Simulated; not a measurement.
# How settings change the result for amorphous carbon (160 atoms), part 3 of 3

Aim: see how far forces, energy and pressure of amorphous carbon (160 atoms) move when the settings change, and what each change costs. A setting counts as converged where the r.m.s. difference of forces stays under 1 % of the r.m.s. force.

Kohn-Sham DFT, PBE, PAW (set soft_2), plane waves.

The cell: 160 C. The quench rate of 500 K/ps far exceeds what a furnace or splat quench reaches. The network of bonds at the start is that of the classical potential that made the cell. Sampling is at Γ alone, for a cell whose shortest periodic width is 12 Å.

So far. Step 9 (Functional PBEsol): Forces differ from the reference by 41 meV/Å r.m.s., 2.9 % of their size; the pressure by -2.5 GPa. Step 10 (Functional RPBE): Forces differ from the reference by 37 meV/Å r.m.s., 2.7 % of their size; the pressure by +3.0 GPa.

## 11. Other settings

Changed here: accuracy = "medium", magnetization.spin_polarized = true, scf.algorithm = "direct_min" and starting moments = "other".

This step: Kohn-Sham DFT, PBE, PAW (set soft_2), plane waves.

File input.yaml:

```yaml
crystal:
  lattice:
    - [12.1119, 0.0, 0.0]
    - [0.0, 12.1119, 0.0]
    - [0.0, 0.0, 12.1119]
  atoms:
    - { symbol: C, position: [0.61177, 0.86914, 0.6133], spin: -1.0 }
    - { symbol: C, position: [0.8496, 0.64455, 0.81167], spin: 2.0 }
    - { symbol: C, position: [0.41882, 0.32582, 0.05432], spin: -2.0 }
    - { symbol: C, position: [0.19723, 0.29479, 0.35868], spin: 4.0 }
    - { symbol: C, position: [0.96433, 0.75014, 0.18581], spin: -0.5 }
    - { symbol: C, position: [0.7618, 0.0201, 0.56576], spin: -4.0 }
    - { symbol: C, position: [0.90358, 0.14777, 0.26663], spin: 2.0 }
    - { symbol: C, position: [0.50342, 0.43006, 0.69241], spin: -1.0 }
    - { symbol: C, position: [0.81637, 0.13932, 0.8458], spin: 0.5 }
    - { symbol: C, position: [0.03909, 0.31491, 0.2279], spin: 0.5 }
    - { symbol: C, position: [0.81831, 0.76126, 0.83161], spin: -0.5 }
    - { symbol: C, position: [0.83864, 0.94698, 0.27137], spin: 0.5 }
    - { symbol: C, position: [0.99901, 0.23547, 0.80308], spin: 1.0 }
    - { symbol: C, position: [0.22866, 0.97738, 0.49243], spin: 2.0 }
    - { symbol: C, position: [0.19315, 0.51022, 0.10537], spin: -0.5 }
    - { symbol: C, position: [0.60299, 0.14128, 0.21981], spin: 0.5 }
    - { symbol: C, position: [0.25424, 0.61947, 0.79389], spin: -1.0 }
    - { symbol: C, position: [0.2117, 0.31138, 0.84767], spin: -1.0 }
    - { symbol: C, position: [0.36484, 0.08479, 0.02975], spin: -1.0 }
    - { symbol: C, position: [0.31518, 0.01983, 0.82774], spin: -0.5 }
    - { symbol: C, position: [0.15968, 0.60818, 0.60358], spin: 0.5 }
    - { symbol: C, position: [0.08189, 0.33997, 0.33887], spin: 4.0 }
    - { symbol: C, position: [0.94173, 0.58147, 0.5549], spin: 2.0 }
    - { symbol: C, position: [0.07776, 0.76624, 0.3668], spin: 0.5 }
    - { symbol: C, position: [0.83704, 0.84694, 0.05158], spin: 1.0 }
    - { symbol: C, position: [0.93853, 0.33936, 0.75694], spin: 0.5 }
    - { symbol: C, position: [0.22693, 0.31638, 0.47675], spin: -2.0 }
    - { symbol: C, position: [0.55001, 0.98331, 0.01782], spin: 1.0 }
    - { symbol: C, position: [0.80209, 0.2073, 0.65685], spin: 1.0 }
    - { symbol: C, position: [0.44065, 0.99333, 0.06996], spin: -0.5 }
    - { symbol: C, position: [0.59212, 0.40243, 0.51221], spin: 4.0 }
    - { symbol: C, position: [0.37513, 0.21787, 0.39375], spin: 1.0 }
    [... 122 atom lines left out ...]
    - { symbol: C, position: [0.577, 0.45434, 0.02118], spin: -4.0 }
    - { symbol: C, position: [0.25336, 0.86153, 0.29903], spin: 4.0 }
    - { symbol: C, position: [0.12098, 0.23319, 0.79999], spin: -0.5 }
    - { symbol: C, position: [0.71403, 0.78472, 0.8996], spin: -0.5 }
    - { symbol: C, position: [0.50823, 0.83899, 0.67401], spin: 0.5 }
    - { symbol: C, position: [0.66726, 0.57089, 0.74098], spin: 2.0 }
kpoints:
  mp_grid: { grid: [1, 1, 1] }
hamiltonian:
  xc: pbe
scf:
  occupations: { method: gaussian, width: 0.025 }
  algorithm: direct_min
output:
  forces: true
  stress: true
  populations: true
  dos:
    method: { smearing: { sigma: 0.1 } }
    de: 0.1
    projected: { site_lists: { C: [C] } }
  eigenvalues: true
accuracy: medium
magnetization:
  spin_polarized: true
```

The run is started by

```bash
$ dft run input.yaml --threads 4 --pin off --max-ram 8192MiB --backend cpu --events-out ev --progress --plain --runs-dir out
```

Numbers of over 12 decimals in the logs are rounded to 6 here.

Output:

```text
[...]
Crystal: 160 atoms, lattice volume = 1776.793 Å³
Basis set: ecut = 420 eV, 34697 PW (Γ), exchange–correlation on 162×162×162 points (8 copies of the dense FFT grid, shifted against one another)
Bands: 631, of which v1, the nominal top of the filled ones, is band 320 counted from 1 (319 counted from 0)
Symmetry: 1 space group operations
[...]
k-points: 1
[...]
Starting moments: Σ|m| = 301 μB on 160 of 160 sites
[...]
iter 1 solved again at ethr=2.79e-2 eV; its pass at ethr=1.00e-1 eV (dr2=1.79e2 eV) is discarded
SCF iter   1: F=—  HF=-39867.021202 eV  |F-HF|=—  |Δ(HF+E_count)|=         —  Δρ=1.07e-1 (↑1.02e-1 ↓1.07e-1)  dr2=1.79e2  dr2_m=1.39e2  M=6.206 μB ∫|m|=73.071 μB  β_m=0.30  ethr=2.79e-2  ⟨swp⟩=2.5  Hψ=6906  notcnv=0
[...]
spin=Collinear: Resta preconditioning applied to the charge; magnetization (m = ρ↑ − ρ↓) channel mixes plain (no charge-response kernel on spin).
SCF iter   2: F=—  HF=-39907.398180 eV  |F-HF|=—  |Δ(HF+E_count)|=    4.04e1  Δρ=8.01e-2 (↑7.57e-2 ↓8.01e-2)  dr2=7.78e1  dr2_m=8.06e1  M=4.000 μB ∫|m|=62.673 μB  β_m=0.30  ethr=2.79e-2  ⟨swp⟩=5.0  Hψ=2833  notcnv=0
SCF iter   3: F=—  HF=-39928.669572 eV  |F-HF|=—  |Δ(HF+E_count)|=    2.13e1  Δρ=5.93e-2 (↑5.64e-2 ↓5.93e-2)  dr2=3.64e1  dr2_m=4.79e1  M=3.554 μB ∫|m|=54.049 μB  β_m=0.30  ethr=1.22e-2  ⟨swp⟩=9.5  Hψ=3011  notcnv=0  defer=14
[...]
SCF iter  14: F=—  HF=-39976.500921 eV  |F-HF|=—  |Δ(HF+E_count)|=   2.94e-1  Δρ=5.15e-3 (↑5.13e-3 ↓5.15e-3)  dr2=5.33e-3  dr2_m=4.30e-1  M=-1.235 μB ∫|m|=17.941 μB  β_m=0.30  ethr=9.83e-7  ⟨swp⟩=6.5  Hψ=3088  notcnv=0  defer=4
[...]
spin-set hold released at iteration 14 (site moments contracting): the magnetisation degrees of freedom join the quasi-Newton model from the next iteration; the mixer history was flushed
SCF iter  15: F=—  HF=-39976.714645 eV  |F-HF|=—  |Δ(HF+E_count)|=   2.14e-1  Δρ=4.45e-3 (↑4.45e-3 ↓4.37e-3)  dr2=2.11e-2  dr2_m=3.15e-1  M=-1.467 μB ∫|m|=16.867 μB  ethr=8.32e-7  ⟨swp⟩=5.5  Hψ=2819  notcnv=0  defer=2
[...]
SCF iter  23: F=-39977.522689 eV  HF=-39977.522689 eV  |F-HF|=2.45e-8  |Δ(HF+E_count)|=   2.54e-9  Δρ=3.15e-7 (↑3.13e-7 ↓3.15e-7)  dr2=2.64e-8  dr2_m=8.02e-10  M=-1.981 μB ∫|m|=9.764 μB  ethr=2.17e-11  ⟨swp⟩=2.0  Hψ=1905  notcnv=0
SCF iter  24: F=-39977.522689 eV  HF=-39977.522689 eV  |F-HF|=2.45e-8  |Δ(HF+E_count)|=  4.37e-11  Δρ=3.18e-7 (↑3.18e-7 ↓3.16e-7)  dr2=2.64e-8  dr2_m=8.31e-10  M=-1.981 μB ∫|m|=9.764 μB  ethr=4.12e-12  ⟨swp⟩=3.0  Hψ=1951  notcnv=0
SCF 1 converged in 24 iterations: F = -39977.522689 eV  dr2 = 2.64e-8
[...]
SCF converged after 24 iterations
Stability not told: the SCF's own minimisation came to no verdict on its close; the lowest value that the minimisation read is 1.4e-1 (residual 1.4e-1): no lower mode is shown, and none is ruled out
Magnetization: -1.9814 μB (319.0093 up, 320.9907 down)
Absolute magnetization: 9.7750 μB (∫|ρ↑−ρ↓|, with the PAW one-centre terms)
[...]
Per-site moments (μB) at R_I (Å): [(-0.00392105, 0.610038), (-0.042622, 0.611859), (0.000961393, 0.635266), (-0.00104068, 0.617763), (0.00669022, 0.600328), [...]
Free energy (F): -39977.522689 eV
[...]
Internal energy: -39977.521800 eV  (E = F + TS)
E sigma→0 (E₀):  -39977.522245 eV
Entropy (-TS):   -0.000888 eV (-0.006 meV/atom)
Fermi energy:    4.452753 eV
[...]
Σ components = -39977.522689   (vs F -39977.522689, Δ=0.00e0)
--- Forces (eV/Å), atoms counted from 1 ---
  atom   1  C      0.38327449     1.19245030    -0.37746957
  atom   2  C      3.13320968    -1.18364542     1.20814606
  atom   3  C     -0.67389909     0.89500027    -1.44902653
  atom   4  C      0.15266649     1.04823562     2.01217386
[...]
atom 160  C     -0.09541472    -0.04340735    -2.05701238
  max |Σ_I F_I| component: 2.07e-5 eV/Å
--- Stress (GPa, compression-positive) ---
      -15.216369      -2.057287       1.009052
       -2.057288     -15.900570      -0.523223
        1.009051      -0.523222     -18.148834
  P = ⅓ Tr σ = -16.4219 GPa (-164.219 kbar)
--- Band table (eV) ---
[...]
--- Löwdin populations: 160 sites ---
  site symbol       q [e]    m [muB]
     0      C      3.9923    -0.0084
     1      C      3.9266    -0.0986
     2      C      3.9941     0.0069
[...]
159      C      3.9593    -0.0233
  spilling = 0.009289 (of n_electrons = 640.000000)
```

Run time: 23 min. Hardware: 4 threads of Arm Neoverse V1, shared host; peak memory 5.6 GiB; 88 min of CPU time.

The program notes that starting moments were not kept, it cut back its work space to fit the memory limit and the stability of the SCF solution was not settled.

Forces differ from the reference by 103 meV/Å r.m.s., 7.4 % of their size; the energy by -2.7 meV/atom and the pressure by +0.14 GPa. It took 23 min and 24 cycles; the reference's time can't be set against it, since the two runs asked for unlike analyses.

## 12. Cost against change

Differences are against the plane-wave reference (Kohn-Sham DFT, PBE, PAW (set soft_2), plane waves), whose r.m.s. force component is 1.38 eV/Å. Energies are set beside the reference only for runs with its functional, potentials and electron count. The program adds a Pulay correction for the finite basis to its stress, so pressure follows the cutoff otherwise than in a code without one. Times are for 4 threads of Arm Neoverse V1, shared host. The reference's time includes grids, which some other runs skip.

```tsv
run	Δ force, r.m.s. (meV/Å)	share of r.m.s. force (%)	Δ energy (meV/atom)	Δ pressure (GPa)	cycles	time	host memory (GiB)
reference	-	-	-	-	17	70 s	2.4
dispersion D4	11.9	0.862	-	-2.04	17	71 s	2.5
cutoff 600 eV	0.707	0.051	-3.12	-9.0e-4	17	1.7 min	3.8
JTH PAW set (780 eV)	6.07	0.438	-	-0.250	18	3.8 min	6.8
accuracy low	0	0	0	0	17	67 s	2.4
cutoff 350 eV	8.35	0.603	26.1	-0.0724	17	53 s	2.0
support functions medium	0.994	0.0718	-3.55	-0.0145	25	4.2 min	2.9
functional PBEsol	40.6	2.93	-	-2.47	17	69 s	2.5
functional RPBE	37.2	2.68	-	3.00	17	69 s	2.5
accuracy = "medium", magnetization.spin_polarized = true, scf.algorithm = "direct_min" and starting moments = "other"	103	7.41	-2.73	0.136	24	23 min	5.6
```

## 13. The reference in detail

With the settings judged, the reference run is read for its physics.

Neighbours are counted within 1.98 Å (C-C).

Length of the force by element and coordination:

```tsv
element	coordination	atoms	mean length of the force (eV/Å)	spread	least	most
C	all	160	2.14	1.08	0.237	5.88
C	2	18	1.96	1.38	0.873	5.53
C	3	142	2.17	1.03	0.237	5.88
```

The mean of these charges, 0.037 e, is only the charge that the projection spills.

Löwdin charges by element and coordination (they lack the spilled electrons, 0.037 e an atom on average):

```tsv
element	coordination	atoms	mean charge (e)	spread	least	most
C	all	160	0.0372	0.0251	-0.0479	0.139
C	2	18	0.0342	0.043	-0.0479	0.139
C	3	142	0.0376	0.0218	-0.0246	0.109
```

Density of states as counts of states in windows of 1 eV (from the Fermi level), total and the larger projections:

```tsv
from (eV)	to (eV)	total	C p	C s
-14	-13	25.9	11.8	13.8
-13	-12	26.4	14.3	11.8
-12	-11	27.8	17.1	10.5
-11	-10	25.9	17.7	7.9
-10	-9	33.1	25.5	7.3
-9	-8	40.2	34.6	5.2
-8	-7	52.9	48.8	3.5
-7	-6	60.8	57.5	2.8
-6	-5	40.7	38.8	1.5
-5	-4	23.5	22.3	1.0
-4	-3	35.4	33.6	1.6
-3	-2	39.9	38.0	1.7
-2	-1	45.5	43.2	2.1
-1	0	40.9	38.2	2.2
0	1	41.5	38.8	2.2
1	2	34.6	32.0	1.9
2	3	34.3	31.3	2.1
3	4	30.7	27.0	2.4
4	5	29.1	22.7	3.4
```

The curve was stored every 0.10 eV, coarse against its broadening of 0.08 eV, so these counts are rough.

Between -19 and -14 eV lie 122 more states.

The levels nearest the highest filled one (over half full), pooled over k-points and spins:

```tsv
level less the highest filled one (eV)	occupation
-0.223	2
-0.165	2
-0.118	2
-0.0808	2
-0.064	2
0	1.58
0.0283	0.423
0.0732	0.001
0.0971	0
0.187	0
0.221	0
0.262	0
```

Electrostatic potential energy in the ac plane at fractional y = 0.226, with atoms of C within 0.2 Å of it. With pseudopotentials it is smooth inside the atoms' cores, unlike the true potential.

Ten even steps from '0' (-56 eV) to '9' (9 eV), each cell a mean:
```
9999999999999999999999999999999999
9999999999999999999999999999999999
9999999999999999999999999999999999
4786468999999999999999999999999985
0351027999999999999999999999999860
3674358998756899999999998889999985
9999899998201699999999998887899999
9999999998523789888999999841389999
9999999999863256325899999831379999
9999999999850035104899999987899999
9999999999765578768999999998999999
9999999998314899999999999876899999
9999999998535899999999999720489999
9999999999863368889999999842589999
9999999999840047668999999988878999
9999998885455578775468999999888999
9999999961037999961027999999999999
9999999985368999984358999999998778
7999998874368999999889999999997302
8999853551038999999999999999997313
9999720166566689999998889999985468
9999964589850069999998789999960038
9999999999974479999999999999974369
9999999999999899999999999999999999
```
Columns run along a (12.1 Å; values clipped at the 3rd and 97th percentile), rows up along c (12.1 Å). Atoms in or near the plane, at fractional coordinates: C at (0.00, 0.80), C at (0.38, 0.39), C at (0.29, 0.18), C at (0.50, 0.61), C at (0.34, 0.71), C at (0.38, 0.60), C at (0.95, 0.20), C at (0.30, 0.30), C at (0.56, 0.30), C at (0.19, 0.14), C at (0.91, 0.09), C at (0.12, 0.80).

Valence density in the ac plane at fractional y = 0.226, with atoms of C within 0.2 Å of it. It is the smooth field of the valence electrons, not physical close to the nuclei.

Ten even steps from '0' (0.0 e/Å³) to '9' (1.9 e/Å³), each cell a mean:
```
0000000000000000000000000111000000
0000000000000000000000000011000000
1101111000000000000000000001000001
5444542110000000000000000001100135
9989973101111000000000001111000148
5556763101464200000000012221000135
1111221012798410000000012344210001
0000000001589521222100001368741000
0000000000269976786310000268741000
0000000000259999997310000133310000
0000000001378643443100000111100000
0000000013687310000000000244310000
0000000112587410000000001489620000
0000000111369753321000001367631000
0000011111379986543210000123432100
0000012345787533457631000001222100
0000001258974101258973100000111110
1100000137952000025752100000012443
3110011247962000001221000000014897
3101246789973100000011100000014897
1001489876676420000012320000026984
0001255422358851000013320000158962
0000011000136641000001210000147741
0000000000011110000000110000112210
```
Columns run along a (12.1 Å), rows up along c (12.1 Å). Atoms in or near the plane, at fractional coordinates: C at (0.00, 0.80), C at (0.38, 0.39), C at (0.29, 0.18), C at (0.50, 0.61), C at (0.34, 0.71), C at (0.38, 0.60), C at (0.95, 0.20), C at (0.30, 0.30), C at (0.56, 0.30), C at (0.19, 0.14), C at (0.91, 0.09), C at (0.12, 0.80).

Löwdin charges run from -0.05 to +0.14 e, about a mean that is the spilled charge alone. Within 0.4 eV of the Fermi level the largest share is C p (94 % of the projected weight).

## 14. Distances and neighbours

These statistics describe the geometry on which the runs were made.

Density 1.80 g/cm³, 11.11 Å³ an atom.

Pair distribution function in bins of 0.2 Å:

```tsv
r (Å)	total
1.30	0.18
1.50	5.52
1.70	0.12
1.90	0.00
2.10	0.00
2.30	0.34
2.50	2.28
2.70	1.13
2.90	0.66
3.10	0.62
3.30	0.84
3.50	1.07
3.70	1.32
3.90	1.17
4.10	0.83
4.30	0.98
4.50	0.96
4.70	1.06
4.90	1.13
5.10	0.97
5.30	0.93
5.50	1.00
5.70	1.06
5.90	1.02
```

Bonds by pair of elements; cutoffs follow the first minimum of g(r), held within bounds set by covalent radii, and pairs that aren't listed don't count as bonded:

```tsv
pair A-B	cutoff (Å)	bonds	mean length (Å)	spread (Å)	shortest (Å)	B about A	A about B
C-C	1.98	231	1.48	0.053	1.34	2.89	2.89
```

How many atoms have how many bonded neighbours:

```tsv
element	mean	2	3
C	2.89	18	142
```

Bond angles (no mean is given where the spread exceeds 20°):

```tsv
angle	count	mean (°)	spread (°)
C-C-C	444	121	11
```

Bond length by coordination (bonds to H left out):

```tsv
element	coordination	atoms	mean bond length (Å)
C	2	18	1.43
C	3	142	1.49
```

Rings of the network by King's shortest-path rule, up to 12 atoms, one path for each pair of neighbours; H, halogens, alkali and alkaline-earth atoms are left out, and the last column divides by all other atoms, bonded or not:

```tsv
ring size (atoms)	rings	per network atom
5	3	0.019
6	9	0.056
7	12	0.075
8	10	0.062
9	12	0.075
10	19	0.119
11	27	0.169
12	13	0.081
```

By these cutoffs 89 % of C atoms have 3 bonded neighbours. The C-C-C angle averages 121° with a spread of 11°. Read as hybridisation, 0 % of the carbon is sp3 and 89 % sp2. Bonds at C atoms with 2 neighbours average 1.43 Å, against 1.49 Å at those with 3. Rings of 11 atoms are the most common (26 % of those counted); sizes run from 5 to 12, where the search stops.

Local excerpt of 10 atoms (numbers count through the whole input) about C15, which has 2 bonded neighbours where the commonest count for C is 3; x, y, z are measured from there.

```tsv
atom	x	y	z	distance (Å)	bonds	Löwdin charge (e)	Fx	Fy	Fz (eV/Å)
C15	0.00	0.00	0.00	0.00	2	0.04	0.88	0.30	-0.31
C45	0.53	1.25	0.48	1.44	3	0.03	-2.07	-2.87	-0.97
C62	-0.31	-1.31	-0.53	1.45	3	0.02	0.99	2.69	0.89
C61	-0.87	-2.31	0.38	2.50	3	0.11	1.28	-2.20	-0.38
C86	-0.37	2.29	0.97	2.52	3	0.03	-1.28	0.82	-1.15
C84	1.93	1.62	0.18	2.52	3	0.02	4.35	-2.40	3.14
C36	0.46	-1.75	-1.76	2.53	3	0.04	-0.44	-0.71	-2.04
C83	1.91	-1.39	-1.64	2.88	3	0.08	1.76	-1.52	1.60
C72	-1.60	2.56	0.18	3.02	3	0.04	-0.55	0.06	1.48
C10	-1.87	-2.37	1.48	3.36	3	0.06	-0.57	-0.78	1.46
```

The column of bonds counts only the pairs C-C within 1.98 Å; other neighbours, such as metal atoms beside each other in a compound, aren't counted, and periodic images can show an atom twice.

## 15. Outcome

```yaml
free_energy_per_atom: -249.8568 eV/atom
pressure: -16.56 GPa
r_m_s_force_component: 1.385 eV/Å
wall_time_of_the_10_dft_runs: 39 min
```

Tightening the reference moves its forces by 0.051 % with a cutoff of 600 eV, within the tolerance. No finished run tests a denser k-mesh on its own, so convergence there is open, and in a cell without a clear gap sampling can be the largest error. Of the other numerical variants, support functions medium (0.072 %) and cutoff 350 eV (0.60 %) stay within 1 % of the reference. Accuracy low had no effect here: forces stay within 0.002 meV/Å and the energy within 0.002 meV/atom. Among the changes of functional, dispersion, potentials or spin set against this reference that can be judged, functional PBEsol moves the forces most, by 41 meV/Å r.m.s. (2.9 %). Left aside here: accuracy = "medium", magnetization.spin_polarized = true, scf.algorithm = "direct_min" and starting moments = "other" (103 meV/Å). At 160 atoms the run with support functions medium takes roughly 3.6 times the time of plane waves (whose run also made extra analyses, so the like-for-like ratio is larger), in 25 SCF cycles against 17. Differences between support functions and plane waves include what basis error the plane-wave run still has.

2 levels are partly filled, by over 2 % (at Γ alone): at this level the cell shows no clear gap. Levels of broken or missing bonds inside a gap of the host would look the same. With the cutoffs above, 89 % of C atoms have 3 bonded neighbours. Read as hybridisation, 0 % of the carbon is sp3 and 89 % sp2.

What to keep in mind: The geometry was minimised with a classical potential after classical dynamics and isn't relaxed at this level: its force components are 1.4 eV/Å r.m.s. The pressure of -17 GPa belongs to a cell and atoms that aren't relaxed at this level.

[Logs are printed without paths, hosts, clocks, repeated set-up lines and the standing remarks that a program may print on its own settings, such as how far it seeks lower states.]

[Hosts, paths, dates, database ids (printed as entryN), source tags and the programs' standing remarks are cut or masked in the printed files.]
